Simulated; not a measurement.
## Twisted Janus MoSSe bilayer, 87.80° (78 atoms): cost and accuracy of settings

The cell holds 78 atoms: 26 Mo, 26 S and 26 Se. Cell: a = 11.610 Å, b = 11.610 Å, c = 21.660 Å, α = 90.0°, β = 90.0°, γ = 120.0°. It derives from MoSeS (Janus MoSSe). Janus MoSSe (a = 3.22 A) under Janus MoSSe (a = 3.22 A), bilayer, commensurate cell of 13 unit cells a layer, twist 87.80 deg; facing atoms 3.2 A apart; 12 A of vacuum; flat layers, displaced by a Gaussian of 0.01 A. Regions: layer 1, 39 atoms (13 Mo, 13 S and 13 Se); layer 2, 39 atoms (13 Mo, 13 S and 13 Se). Vacuum lies along c.

* method: Kohn-Sham DFT, PBE+D3(BJ), PAW (set soft_2, large core), plane waves (and 4 further levels or steps)
* program: unnamed code
* settings of one run: cutoff 420 eV, 1×1×1 k-mesh, fixed occupations
* cost: 9 runs, 14 min in all on 4 threads of Arm Neoverse V2, shared host (the runs of this entry)
* notes: One k-point samples the zone, so gaps and level spacings can miss the band edges. The program’s warnings: datasets by core and xc potential rough in thin density. At 78 atoms the run with support functions medium takes roughly 4.4 times the time of plane waves (whose run also made extra analyses, so the like-for-like ratio is larger), in 21 SCF cycles against 17. Filled and empty levels are parted by 1.15 eV (at Γ alone); a semilocal functional tends to put such gaps too low. The geometry was built by rule, was displaced at random and isn’t relaxed at this level: its force components are 0.21 eV/Å r.m.s. Beside vacuum, support functions can miss their usual error bounds without a warning. Only the Γ point is sampled in the main run, in a cell whose shortest periodic width is 10 Å.
* free energy per atom: -2813.2597 eV/atom
* r.m.s. force component: 0.2096 eV/Å
* spacing of highest filled and lowest empty level: 1.147 eV
* wall time of the 8 DFT runs: 14 min

Tightening the reference moves its forces by 0.22 % with a cutoff of 600 eV and 5.5 % with the k-mesh 2×2×1, so it isn't converged in k-sampling. Of the other numerical variants, support functions medium (0.48 %) stays within 1 % of the reference. Accuracy = "high" and basis.xc_grid = 2 had no effect here: forces stay within 0.002 meV/Å and the energy within 0.002 meV/atom.

[Hosts, paths, dates, database ids (printed as entryN), source tags and the programs' standing remarks are cut or masked in the printed files.]
